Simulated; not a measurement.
# Ba on Al(110), longbridge start, 2x2 cell: work function, bands and core levels

Wanted: core-level shifts and unfolded surface bands for Ba on Al(110), longbridge start, 2x2 cell. Spin–orbit coupling is left out of the bands throughout.

Calculated with an electronic-structure code; DFT, PBE, plane-wave PAW, default files, scalar-relativistic.

**1. The starting structure**

The cell holds 5 atoms: 5 Al. Cell: a = 4.040 Å, b = 2.857 Å, c = 20.713 Å, α = 90.0°, β = 90.0°, γ = 90.0°. It derives from Al. Vacuum lies along c.

**2. The clean face**

The clean face is the reference for what the added atoms change.

File input.yaml:

```yaml
crystal:
  lattice:
    - [4.04, 0.0, 0.0]
    - [0.0, 2.856711396, 0.0]
    - [0.0, 0.0, 20.713422792]
  atoms:
    - { symbol: Al, position: [0.0, 0.0, 0.637915951] }
    - { symbol: Al, position: [0.5, 0.5, 0.568957975] }
    - { symbol: Al, position: [0.0, 0.0, 0.5] }
    - { symbol: Al, position: [0.5, 0.5, 0.431042025] }
    - { symbol: Al, position: [0.0, 0.0, 0.362084049] }
kpoints:
  mp_grid: { grid: [10, 14, 1] }
scf:
  occupations: { method: fermi_dirac, width: 0.05 }
  n_extra_bands: 12
hamiltonian:
  xc: pbe
  pseudopotentials: { kind: paw }
output:
  forces: true
  write_potential: true
  volumetric_format: []
  dos:
    projected: true
    de: 0.05
    e_range: [-30, 12]
    method: { smearing: { sigma: 0.1, scheme: gaussian } }
efield:
  axis: 3
  dipole_correction: true
relax:
  f_tol: 0.03
  max_steps: 50
  constraints: [{ sites: [2, 3, 4] }]
```

Started as:

```sh
dft run input.yaml --threads 4 --pin off --max-ram 12288MiB --backend cpu --events-out ev --progress --plain --runs-dir out
```

Numbers of over 12 decimals in the logs are rounded to 6 here.

The log of the run:

```text
scf.n_extra_bands = 12 over 8 filled bands (N_el = 15.0): the run solves 20 bands
Engine: dft, x86_64-unknown-linux-gnu
Pseudopotentials: kind: paw
Pseudopotential: Al, paw, valence charge 3, recommended cutoff 420 eV (normal), Al.paw
Functional definition: PBE
  parameter kappa = 0.804
  parameter beta = 0.066725
  exchange = pbe_x(kappa = kappa, mu = beta*pi^2/3)
  correlation = pbe_c(beta = beta)
Crystal: 5 atoms, lattice volume = 239.056 Å³
Basis set: ecut = 420 eV, 4701 PW (Γ), exchange–correlation on 60×40×288 points (8 copies of the dense FFT grid, shifted against one another)
Bands: 20, of which v1, the nominal top of the filled ones, is band 8 counted from 1 (7 counted from 0)
Symmetry: 4 space group operations
k-points: 48 of 140
Non-local potential: Al, projectors of the file, l = 0: 2, l = 1: 2, l = 2: 1
PAW form: soft (Blöchl's): semilocal exchange-correlation on the pseudo side does not see the compensation charge
PAW one-centre angular grid: Al, 110 points (default); XC on 64 Gauss nodes
Initial density: superposition of atomic densities (neutral atoms: chi_scale 0, normalization atom), corrected by the library's trained network
Initial wavefunctions: pseudopotential atomic-orbital guess
Functional: x = pbe(κ = 0.804, μ = 0.219515), c = pbe(β = 0.066725)
SCF iter   1: F=—  HF=-2686.119539 eV  |F-HF|=—  |Δ(HF+E_count)|=         —  Δρ=1.16e-3  dr2=7.16e-3  ethr=1.77e-3  p=0.000 e·Å  D=2.99e-14 V/Å  ΔV_dip=-0.00 eV  dr2_dipole=3.52e-9  V_vac-E_F(+/−)=3.93/3.93 eV  ⟨swp⟩=8.6  Hψ=6964  notcnv=0  defer=47
efield: sawtooth ramp at fractional position 0.9500 (placed from the atoms, in the widest stretch of the axis that holds none; the zero of the levels goes with the place), width 0.1000; the density the first Hamiltonian is built on has a dipole p = 0.000 e·Å; the dipole correction subtracts the counter field D = 2.99e-14 V/Å, which shifts the + side's vacuum level by -0.00 eV against the − side's; the planar-averaged density in the ramp window peaks in size at 6.9e-5 e/Å³
preconditioner: auto → LDOS  [metal: Δε(μ)=0.082 eV  Ē_g=8.169 eV  σ=0.050 eV  W_gap=0.37  n_scr=20 (ndim 8)  ℏωp=9.3 eV  f_vac=0.499  D(μ)=1.21/eV (n_scr^D=6)  β→1.0]
SCF iter   2: F=—  HF=-2686.120031 eV  |F-HF|=—  |Δ(HF+E_count)|=   4.92e-4  Δρ=3.15e-4  dr2=1.13e-3  ethr=4.77e-5  p=0.000 e·Å  D=2.53e-6 V/Å  ΔV_dip=-0.00 eV  dr2_dipole=2.11e-8  V_vac-E_F(+/−)=3.91/3.91 eV  ⟨swp⟩=3.1  Hψ=2027  notcnv=0  defer=195
SCF iter   3: F=—  HF=-2686.120002 eV  |F-HF|=—  |Δ(HF+E_count)|=   2.91e-5  Δρ=1.07e-4  dr2=3.22e-4  ethr=7.50e-6  p=0.000 e·Å  D=3.58e-6 V/Å  ΔV_dip=-0.00 eV  dr2_dipole=6.91e-9  V_vac-E_F(+/−)=3.94/3.94 eV  ⟨swp⟩=1.9  Hψ=959  notcnv=0  defer=195
iter 4 did not close the SCF: its close was put off for the readings that it lacked (scf_convergence_deferred on its scf_iter line)
SCF iter   4: F=-2686.119968 eV  HF=-2686.119979 eV  |F-HF|=1.07e-5  |Δ(HF+E_count)|=   2.34e-5  Δρ=4.16e-5  dr2=1.68e-5  ethr=2.15e-6  p=0.000 e·Å  D=1.83e-7 V/Å  ΔV_dip=-0.00 eV  dr2_dipole=4.36e-10  V_vac-E_F(+/−)=3.93/3.93 eV  ⟨swp⟩=1.5  Hψ=871  notcnv=0  defer=195
iter 5 did not close the SCF: its close was put off for the readings that it lacked (scf_convergence_deferred on its scf_iter line)
SCF iter   5: F=-2686.119977 eV  HF=-2686.119977 eV  |F-HF|=2.89e-7  |Δ(HF+E_count)|=   1.55e-6  Δρ=1.11e-5  dr2=8.88e-7  ethr=1.12e-7  p=-0.000 e·Å  D=-7.28e-8 V/Å  ΔV_dip=0.00 eV  dr2_dipole=8.91e-13  V_vac-E_F(+/−)=3.93/3.93 eV  ⟨swp⟩=2.0  Hψ=983  notcnv=0  defer=195
SCF iter   6: F=-2686.119977 eV  HF=-2686.119977 eV  |F-HF|=8.59e-9  |Δ(HF+E_count)|=   1.55e-7  Δρ=1.70e-6  dr2=2.52e-8  ethr=5.92e-9  p=0.000 e·Å  D=1.47e-8 V/Å  ΔV_dip=-0.00 eV  dr2_dipole=2.36e-11  V_vac-E_F(+/−)=3.93/3.93 eV  ⟨swp⟩=13.7  Hψ=6765  notcnv=0
SCF 1 converged in 6 iterations: F = -2686.119977 eV  dr2 = 2.52e-8
  greatest PAW one-centre occupation: 0.486 electrons in one spin orbital (limit 2), on the Al atom at site 0 (counted from 0), in its partial waves of l = 0
relax step   1: F+E_penalty+E_count = -2686.11997722 eV  Δ(F+E_penalty+E_count) = +0.000e0 eV  max|allowed force component| = 2.312e-1 eV/Å  Δτ_max = 0.0000 Å  (6 SCF iters, dr2 threshold 2.25e-5 eV, accepted)
Initial density: handed on by an earlier stage of this run
Initial wavefunctions: those handed on with the density
iter 1 solved again at ethr=8.52e-5 eV; its pass at ethr=3.10e-3 eV (dr2=1.28e-2 eV) is discarded
SCF iter   1: F=—  HF=-2686.130650 eV  |F-HF|=—  |Δ(HF+E_count)|=         —  Δρ=1.25e-3  dr2=1.80e-2  ethr=8.52e-5  p=0.000 e·Å  D=6.49e-9 V/Å  ΔV_dip=-0.00 eV  dr2_dipole=3.64e-4  V_vac-E_F(+/−)=3.95/3.95 eV  ⟨swp⟩=2.2  Hψ=4997  notcnv=0  defer=211
efield: sawtooth ramp at fractional position 0.9500 (handed on by an earlier solve), width 0.1000; the density the first Hamiltonian is built on has a dipole p = 0.000 e·Å; the dipole correction subtracts the counter field D = 6.49e-9 V/Å, which shifts the + side's vacuum level by -0.00 eV against the − side's; the planar-averaged density in the ramp window peaks in size at 1.9e-6 e/Å³
eigensolver tolerance schedule calibrated: the retry pair's looser diagonalisation under-reported the residual by θ = 0.29 (0.19/decade); ethr = c·dr2/N_el runs at the constant in force after the calibration composes with the one it found (an armed cap, an earlier calibration), c = 2.9e-2
preconditioner: auto → LDOS  [metal: Δε(μ)=0.035 eV  Ē_g=8.217 eV  σ=0.050 eV  W_gap=0.17  n_scr=20 (ndim 8)  ℏωp=9.3 eV  f_vac=0.505  D(μ)=1.21/eV (n_scr^D=6)  β→1.0]
SCF iter   2: F=—  HF=-2686.129950 eV  |F-HF|=—  |Δ(HF+E_count)|=   7.00e-4  Δρ=9.30e-4  dr2=1.38e-2  ethr=3.48e-5  p=0.004 e·Å  D=3.35e-3 V/Å  ΔV_dip=-0.07 eV  dr2_dipole=3.40e-5  V_vac-E_F(+/−)=3.86/3.93 eV  ⟨swp⟩=2.1  Hψ=1500  notcnv=0  defer=211
SCF iter   3: F=—  HF=-2686.127579 eV  |F-HF|=—  |Δ(HF+E_count)|=   2.37e-3  Δρ=1.44e-4  dr2=3.76e-4  ethr=2.67e-5  p=-0.002 e·Å  D=-1.15e-3 V/Å  ΔV_dip=0.02 eV  dr2_dipole=1.05e-4  V_vac-E_F(+/−)=3.96/3.94 eV  ⟨swp⟩=2.4  Hψ=1300  notcnv=0  defer=211
SCF iter   4: F=—  HF=-2686.127764 eV  |F-HF|=—  |Δ(HF+E_count)|=   1.85e-4  Δρ=4.88e-5  dr2=3.88e-5  ethr=7.25e-7  p=-0.001 e·Å  D=-4.56e-4 V/Å  ΔV_dip=0.01 eV  dr2_dipole=1.78e-5  V_vac-E_F(+/−)=3.95/3.94 eV  ⟨swp⟩=2.4  Hψ=1279  notcnv=0  defer=211
SCF iter   5: F=-2686.127766 eV  HF=-2686.127766 eV  |F-HF|=2.83e-7  |Δ(HF+E_count)|=   1.84e-6  Δρ=9.88e-6  dr2=4.35e-7  ethr=6.45e-9  p=-0.001 e·Å  D=-7.66e-4 V/Å  ΔV_dip=0.02 eV  dr2_dipole=2.10e-10  V_vac-E_F(+/−)=3.96/3.94 eV  ⟨swp⟩=14.7  Hψ=7005  notcnv=0
SCF 2 converged in 5 iterations: F = -2686.127766 eV  dr2 = 4.35e-7
  greatest PAW one-centre occupation: 0.486 electrons in one spin orbital (limit 2), on the Al atom at site 4 (counted from 0), in its partial waves of l = 0
relax step   2: F+E_penalty+E_count = -2686.12776637 eV  Δ(F+E_penalty+E_count) = -7.789e-3 eV  max|allowed force component| = 7.217e-2 eV/Å  Δτ_max = 0.1059 Å  (5 SCF iters, dr2 threshold 3.34e-6 eV, accepted)
SCF iter   1: F=—  HF=-2686.129498 eV  |F-HF|=—  |Δ(HF+E_count)|=         —  Δρ=3.89e-4  dr2=1.83e-3  ethr=1.05e-4  p=-0.001 e·Å  D=-7.66e-4 V/Å  ΔV_dip=0.02 eV  dr2_dipole=4.94e-5  V_vac-E_F(+/−)=3.95/3.94 eV  ⟨swp⟩=2.9  Hψ=2610  notcnv=0  defer=206
efield: sawtooth ramp at fractional position 0.9500 (handed on by an earlier solve), width 0.1000; the density the first Hamiltonian is built on has a dipole p = -0.001 e·Å; the dipole correction subtracts the counter field D = -7.66e-4 V/Å, which shifts the + side's vacuum level by +0.02 eV against the − side's; the planar-averaged density in the ramp window peaks in size at 1.8e-6 e/Å³
preconditioner: auto → LDOS  [metal: Δε(μ)=0.084 eV  Ē_g=8.183 eV  σ=0.050 eV  W_gap=0.40  n_scr=20 (ndim 8)  ℏωp=9.3 eV  f_vac=0.502  D(μ)=1.20/eV (n_scr^D=6)  β→1.0]
SCF iter   2: F=—  HF=-2686.129416 eV  |F-HF|=—  |Δ(HF+E_count)|=   8.14e-5  Δρ=2.93e-4  dr2=1.80e-3  ethr=1.22e-5  p=-0.002 e·Å  D=-1.87e-3 V/Å  ΔV_dip=0.04 eV  dr2_dipole=4.84e-5  V_vac-E_F(+/−)=3.98/3.94 eV  ⟨swp⟩=2.5  Hψ=1768  notcnv=0  defer=206
SCF iter   3: F=—  HF=-2686.129140 eV  |F-HF|=—  |Δ(HF+E_count)|=   2.76e-4  Δρ=4.24e-5  dr2=3.10e-5  ethr=1.20e-5  p=-0.001 e·Å  D=-5.50e-4 V/Å  ΔV_dip=0.01 eV  dr2_dipole=7.82e-6  V_vac-E_F(+/−)=3.95/3.94 eV  ⟨swp⟩=1.9  Hψ=909  notcnv=0  defer=206
SCF iter   4: F=—  HF=-2686.129349 eV  |F-HF|=—  |Δ(HF+E_count)|=   2.09e-4  Δρ=2.29e-5  dr2=9.90e-6  ethr=2.07e-7  p=-0.001 e·Å  D=-6.30e-4 V/Å  ΔV_dip=0.01 eV  dr2_dipole=1.38e-6  V_vac-E_F(+/−)=3.95/3.94 eV  ⟨swp⟩=2.3  Hψ=1063  notcnv=0  defer=206
SCF iter   5: F=—  HF=-2686.129348 eV  |F-HF|=—  |Δ(HF+E_count)|=   1.23e-6  Δρ=6.53e-6  dr2=4.98e-7  ethr=6.60e-8  p=-0.001 e·Å  D=-6.02e-4 V/Å  ΔV_dip=0.01 eV  dr2_dipole=1.82e-8  V_vac-E_F(+/−)=3.95/3.94 eV  ⟨swp⟩=1.5  Hψ=862  notcnv=0  defer=206
SCF iter   6: F=-2686.129348 eV  HF=-2686.129348 eV  |F-HF|=1.70e-8  |Δ(HF+E_count)|=   7.66e-8  Δρ=1.76e-6  dr2=2.95e-8  ethr=6.67e-10  p=-0.001 e·Å  D=-5.95e-4 V/Å  ΔV_dip=0.01 eV  dr2_dipole=1.41e-9  V_vac-E_F(+/−)=3.95/3.94 eV  ⟨swp⟩=14.2  Hψ=6281  notcnv=0
SCF 3 converged in 6 iterations: F = -2686.129348 eV  dr2 = 2.95e-8
relax step   3: F+E_penalty+E_count = -2686.12934829 eV  Δ(F+E_penalty+E_count) = -1.582e-3 eV  max|allowed force component| = 9.191e-3 eV/Å  Δτ_max = 0.0261 Å  (6 SCF iters, accepted)
NSCF: frozen V_eff on 48 k-points
the search or the solves at the SCF's close seem to have found levels that the self-consistency loop had missed (the run counts 1). By its estimate they hold under 1e-12 electrons; where the run keeps them, the occupations were computed again with them
WARN: The output density's exchange-correlation potential varies sharply where the density is thin. Do not read a vacuum level from v_tot or v_xc, or from such a field of the output density. On a cell that repeats whose density bears no net charge and no dipole along the vacuum's axis use v_es (v_loc + v_h of the components); under efield.dipole_correction with no amplitude use v_es + v_field, which holds any externa [...]
SCF converged after 6 iterations
Free energy (F): -2686.129348 eV
Harris-Foulkes:  -2686.129348 eV  (|F-HF|=1.70e-8)
Internal energy: -2686.118474 eV  (E = F + TS)
E sigma→0 (E₀):  -2686.123911 eV
Entropy (-TS):   -0.010874 eV (-2.175 meV/atom)
Fermi energy:    0.254138 eV
Dipole field:    D = -0.000641 V/Å  (p = -0.000847 e·Å, saw-weighted, corrected)
Work function:   Φ+ = 3.9512 eV   Φ− = 3.9379 eV
Levels:          The Fermi level and band energies are counted from a zero that moves with the ramp; work functions are not
--- Per-component energies (eV) ---
  E_band       = -58.500524
  E_kinetic    = 107.408944
  E_local      = -2547.551005  (includes V_loc(G=0)·N_el)
  E_nonlocal   = 52.624563
  E_hartree    = 1243.384495
  E_xc         = -194.795620
  E_vxc        = -139.536821  (∫ρ·V_xc dr)
  E_paw        = -2336.535294  (= ΣΔE_a)
  E_vpaw       = -18.210691  (= ΣTr[D̂ρ^β])
  E_aug_tail   = -0.000011  (compensation charges beyond the density's cutoff)
  E_efield     = 0.000000  (sawtooth field / dipole correction)
  E_vefield    = -0.000167  (∫n·V_field dr)
  E_ewald      = 989.345453
  E_smearing   = -0.010874  (= −TS)
  E_closure    = -0.000000  (closes the sum)
  Σ components = -2686.129348   (vs F -2686.129348, Δ=0.00e0)
--- Forces (eV/Å), atoms counted from 1 ---
  atom   1  Al     0.00000000     0.00000000    -0.00053790
  atom   2  Al     0.00000000     0.00000000     0.00919120
  atom   3  Al     0.00000000     0.00000000    -0.15477723
  atom   4  Al     0.00000000     0.00000000    -0.07206202
  atom   5  Al     0.00000000     0.00000000     0.21816853
  max |Σ_I F_I| component: 1.74e-5 eV/Å
--- Band table (eV; the first three rows and the last of 48) ---
  k-point 0: bands = [... 4 lower, -2.2390, -0.8325, -0.6061, -0.5440, 0.9600, 1.9611, 2.2686, 3.5593, ... 8 higher]
  k-point 1: bands = [... 4 lower, -2.1544, -0.7464, -0.5216, -0.4605, 1.0451, 2.0457, 2.3444, 3.6160, ... 8 higher]
  k-point 2: bands = [... 4 lower, -1.9010, -0.5003, -0.2680, -0.2159, 1.2936, 2.2995, 2.4112, 2.5290, ... 8 higher]
  k-point 47: bands = [... 4 lower, -2.4293, -2.4273, -2.2389, -1.1171, -0.5273, 0.5844, 0.9245, 1.0878, ... 8 higher]
--- Relaxed structure (3 steps of the walk, 3 accepted, 0 SCFs on fresh bases) ---
  F+E_penalty+E_count = -2686.12934829 eV   max|allowed force component| = 9.191e-3 eV/Å
  atoms:
    - { symbol: Al, position: [0.0, 0.0, 0.634066] }
    - { symbol: Al, position: [0.5, 0.5, 0.568595] }
    - { symbol: Al, position: [0.0, 0.0, 0.5] }
    - { symbol: Al, position: [0.5, 0.5, 0.431042] }
    - { symbol: Al, position: [0.0, 0.0, 0.362084049] }
```

Wall time 8 s (4 threads of Intel Xeon 6975P-C (Granite Rapids), shared host); peak memory 0.63 GiB.

The steps of the relaxation:

```csv
step,energy less that of the first step (eV),largest force component (eV/Å)
1,0.0000,0.2312
2,-0.0078,0.0722
3,-0.0094,0.0092
```

The run keeps the 4 symmetry operations that it works with, so distortions that break them were not tested.

The atoms that moved most (Å):

```csv
atom,dx,dy,dz,length
Al1,0.000,0.000,-0.080,0.080
Al2,0.000,0.000,-0.008,0.008
```

The relaxed structure:

```xyz
5
Lattice="4.0400 0.0000 0.0000 0.0000 2.8567 0.0000 0.0000 0.0000 20.7134" Properties=species:S:1:pos:R:3
Al    0.0000    0.0000   13.1337
Al    2.0200    1.4284   11.7776
Al    0.0000    0.0000   10.3567
Al    2.0200    1.4284    8.9284
Al    0.0000    0.0000    7.5000
```

Numbers from this step:

- free energy: -2686.1293 eV
- energy at zero smearing: -2686.1239 eV
- smearing term TS: 0.01087 eV
- Fermi energy: 0.2541 eV
- symmetry operations: 4
- zero of energy: Fermi level
- share of occupied states in no projected shell: 0.0158 of the occupied states in the window
- DOS at the Fermi level: 1.192 states/eV/cell
- work function, upper face: 3.951 eV
- work function, lower face: 3.938 eV

The DOS has structure finer than the step of the table below, so its rows give means over 0.5 eV, whole bins alone (the curve runs from -12.4 to 5.72 eV). Peaks (eV: height): total -3.17: 2.92, -1.77: 2.68, 0.53: 3.32, 1.12: 3.38, 2.12: 3.90, 4.53: 4.38, 5.33: 5.05; Al 3p 0.53: 2.26, 1.12: 2.27, 2.02: 2.81, 3.02: 2.24, 3.42: 2.22, 4.03: 2.32, 4.53: 2.33; Al 3s -4.88: 0.975, -4.17: 0.858, -3.48: 0.871, -3.17: 0.919, 0.23: 0.877, 0.53: 0.883, 1.12: 0.917.

Table of DOS by E, zero at the Fermi level; means over each step; values in states/eV/cell:

```csv
E (eV),total,Al 3p,Al 3s
-11.5,0,0,0
-11.0,0.00819,0.00157,0.00660
-10.5,0.390,0.121,0.269
-10.0,0.514,0.244,0.269
-9.5,0.430,0.240,0.189
-9.0,0.751,0.439,0.310
-8.5,0.990,0.581,0.406
-8.0,0.945,0.574,0.368
-7.5,1.10,0.695,0.400
-7.0,0.945,0.613,0.329
-6.5,1.00,0.641,0.357
-6.0,1.64,1.02,0.615
-5.5,1.49,0.896,0.585
-5.0,1.60,0.968,0.620
-4.5,1.48,0.868,0.599
-4.0,1.45,0.907,0.523
-3.5,1.75,1.11,0.609
-3.0,2.20,1.53,0.630
-2.5,2.03,1.50,0.489
-2.0,2.29,1.75,0.503
-1.5,2.05,1.47,0.531
-1.0,1.90,1.27,0.566
-0.5,2.37,1.66,0.614
0.0,1.83,1.15,0.590
0.5,3.04,2.05,0.831
1.0,2.79,1.87,0.763
1.5,2.21,1.57,0.487
2.0,3.09,2.19,0.600
2.5,2.43,1.61,0.542
3.0,2.96,1.94,0.574
3.5,3.31,2.01,0.603
4.0,3.69,2.05,0.570
4.5,3.90,1.97,0.560
5.0,4.41,1.94,0.454
```

This run's widths, added to any smearing of the DOS itself: Gaussian 0.15 eV, Lorentzian 0.2 eV plus 0.05 an eV of depth. Intensity against binding energy, zero at the Fermi level; values in % of the maximum within 13 eV:

```csv
binding energy (eV),21.2 eV,150 eV,1486.7 eV,8047.8 eV
-1,3.45,3.48,3.44,3.41
0,37.2,36.1,37.3,37.5
1,89.5,91.3,89.1,88.2
2,85.4,98.3,83.0,78.5
3,93.1,95.7,92.5,91.4
4,77.4,71.4,78.3,80.0
5,85.8,76.3,87.3,90.2
6,78.0,70.5,79.2,81.3
7,53.8,49.7,54.4,55.5
8,52.4,46.6,53.4,55.0
9,40.6,34.7,41.5,43.2
10,31.2,24.2,32.3,34.5
11,10.6,7.84,11.1,12.0
12,-,2.47,3.17,3.35
```

Maxima picked by a test of local sharpness, so broad peaks and shoulders can be missing; peaks within 0.45 eV of a curve's cut are left out. Valence peaks, by row, the first 40 of 42 rows:

```csv
photon energy (eV),binding energy (eV),height (% of the maximum within 13 eV),main shell,its share (%)
21.2,8.25,53.66,Al 3s,85.25
21.2,7.3,56.35,Al 3s,83.54
21.2,6,78.32,Al 3s,84.26
21.2,5.4,81.43,Al 3s,84.89
21.2,4.8,92.13,Al 3s,84.92
21.2,4.2,85.36,Al 3s,83.67
21.2,3.2,100,Al 3s,80.27
21.2,2.75,91.74,Al 3s,77.09
21.2,1.8,87.73,Al 3s,73.76
21.2,0.85,95.92,Al 3s,79.35
150,8.2,47.25,Al 3s,53.7
150,7.3,51.73,Al 3s,50.62
150,6,70.75,Al 3s,51.99
150,5.4,72.47,Al 3s,53.12
150,4.8,81.93,Al 3s,53.19
150,4.2,78.3,Al 3s,50.77
150,3.15,99.48,Al 3p,55.58
150,2.7,97.99,Al 3p,60.01
150,1.8,100,Al 3p,63.89
150,0.55,99.78,Al 3p,60.8
1487,8.25,54.68,Al 3s,89.89
1487,7.3,57.05,Al 3s,88.64
1487,6,79.44,Al 3s,89.16
1487,5.4,82.85,Al 3s,89.64
1487,4.8,93.71,Al 3s,89.65
1487,4.2,86.44,Al 3s,88.75
1487,3.2,100,Al 3s,86.27
1487,2.75,90.57,Al 3s,83.84
1487,1.8,85.41,Al 3s,81.23
1487,0.85,95.57,Al 3s,85.6
8048,8.25,56.54,Al 3s,98.48
8048,7.3,58.3,Al 3s,98.28
8048,6,81.6,Al 3s,98.36
8048,5.4,85.53,Al 3s,98.44
8048,4.8,96.71,Al 3s,98.44
8048,4.25,88.45,Al 3s,98.32
8048,3.25,100,Al 3s,97.91
8048,2.75,88.33,Al 3s,97.43
8048,1.75,81.14,Al 3s,96.96
8048,1.45,80.82,Al 3s,97.36
```

The planar mean, electrostatic potential oscillates, so the rows of the table below give means over windows of 0.5 Å about each position, cut where the curve ends. Its maxima inside the range that stand out by 2 % of the span (Å: eV): 8.92: -4.24, 10.36: -4.28, 11.80: -4.38. Its minima: 8.20: -5.26, 9.64: -5.28, 11.08: -5.35, 12.51: -5.78.

From the Fermi level. Planar mean, electrostatic potential against z; means over each step:

```csv
z (Å),"planar mean, electrostatic potential (eV)"
0.0,3.94
0.5,3.94
1.0,3.94
1.5,3.94
2.0,3.94
2.5,3.94
3.0,3.94
3.5,3.94
4.0,3.93
4.5,3.91
5.0,3.86
5.5,3.67
6.0,3.02
6.5,1.09
7.0,-2.34
7.5,-3.79
8.0,-4.88
8.5,-4.82
9.0,-4.36
9.5,-5.04
10.0,-4.74
10.5,-4.46
11.0,-5.16
11.5,-4.66
12.0,-4.77
12.5,-5.55
13.0,-4.29
13.5,-2.93
14.0,0.140
14.5,2.72
15.0,3.57
15.5,3.84
16.0,3.92
16.5,3.94
17.0,3.95
17.5,3.95
18.0,3.95
18.5,3.95
19.0,3.95
19.5,3.95
20.0,3.95
20.5,3.95
```

The spectra weight each projected shell by its atomic cross section (Dirac–Hartree–Slater) and angular factor, for linear light with the analyser at 0° from the polarisation. Broadening, on top of any smearing of the DOS itself: a Gaussian of 0.15 eV and a Lorentzian of 0.2 eV plus 0.05 times the binding energy (full widths), Fermi edge at 300 K. Each atom is damped by exp[−depth/(λ cos θ)], θ = 0° from the normal, λ from the universal curve. Curves are cut 10 eV under the photon energy, above any shell that the free atom's threshold puts out of reach, or at the lower edge of the window: 11.2 eV at 21.2 eV, 12.4 eV at 150 eV, 12.4 eV at 1486.7 eV and 12.4 eV at 8047.8 eV. Dipole terms alone, which is rough above 3 keV; no background, satellites or final-state effects.

How the area divides among the shells (%):

```csv
shell,21.2 eV,150 eV,1486.7 eV,8047.8 eV
Al 3s,81.9,47.7,87.5,98.1
Al 3p,18.1,52.3,12.5,1.9
```

Cross sections used, in Mb an electron:

```csv
shell,21.2 eV,150 eV,1486.7 eV,8047.8 eV
Al 3s,0.15,0.028,3.5e-4,4.3e-6
Al 3p,0.070,0.018,4.0e-5,1.0e-7
```

The DOS is smeared over a finite mesh, so a small value at the Fermi level depends on both. At the Fermi level the DOS is 1.19 states/eV a cell, and on the broadened curves Al 3p holds 66 % of the total there.

(Continued in part 2 of 5.)

[Logs are printed without paths, hosts, clocks, repeated set-up lines and the standing remarks that a program may print on its own settings, such as how far it seeks lower states.]

[Hosts, paths, dates, database ids (printed as entryN), source tags and the programs' standing remarks are cut or masked in the printed files.]

[Maps of the electrostatic potential energy from the program leave out the sawtooth potential of an applied field or a dipole correction, so their vacuum need not be flat; work functions include it.]
